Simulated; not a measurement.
Planning a run of the program on SbAs (honeycomb monolayer). The input:

```yaml
crystal:
  lattice:
    - [3.8313664449, 0.0, 0.0]
    - [-1.9156832225, 3.3180606725, 0.0]
    - [0.0, 0.0, 26.2]
  atoms:
    - { symbol: As, position: [0.3333333333, 0.6666666667, 0.5289092242] }
    - { symbol: Sb, position: [0.6666666667, 0.3333333333, 0.4710907758] }
  periodic: [true, true, false]
kpoints:
  mp_grid: { grid: [6, 6, 1] }
hamiltonian:
  xc: pbe
  pseudopotentials: { kind: paw, paw: { folder: soft_1 } }
scf:
  occupations: { method: fixed }
gw:
  n_empty_bands: 163
  ecut_chi: 36
  qp_bands: [v2, c2]
  qp_kpoints: band_edges
  screening: { model: contour_deformation }
```

```sh
dft run input.yaml --threads 4 --pin off --max-ram 17510MiB --backend cpu --events-out ev --progress --plain --runs-dir out
```

Question: How long will it take on 4 threads of Arm Neoverse N1, shared host, and how much memory?

It took 64 s; on shared hardware allow 32 s to 2.1 min. Peak host memory was 1.5 GiB. The sizes that set the cost: 6519 plane waves a state, 7 irreducible k points, 178 bands summed, 151 plane waves in the screening and 10 SCF cycles.

The screening grows as filled bands × empty bands × pairs of k points, times the square of the screening basis for the matrix.

[Paths, hosts, dates, memory and timing lines, banners, echoed tables and standing remarks are left out of the program output.]

[Logs are printed without paths, hosts, clocks, repeated set-up lines and the standing remarks that a program may print on its own settings, such as how far it seeks lower states.]

[Runs of the session that timed out or met a known fault of the program may be left out.]

[Cells called generated may have been cut or substituted from an entry of the Crystallography Open Database or the Materials Project.]

[Hosts, paths, dates, database ids (printed as entryN), source tags and the programs' standing remarks are cut or masked in the printed files.]
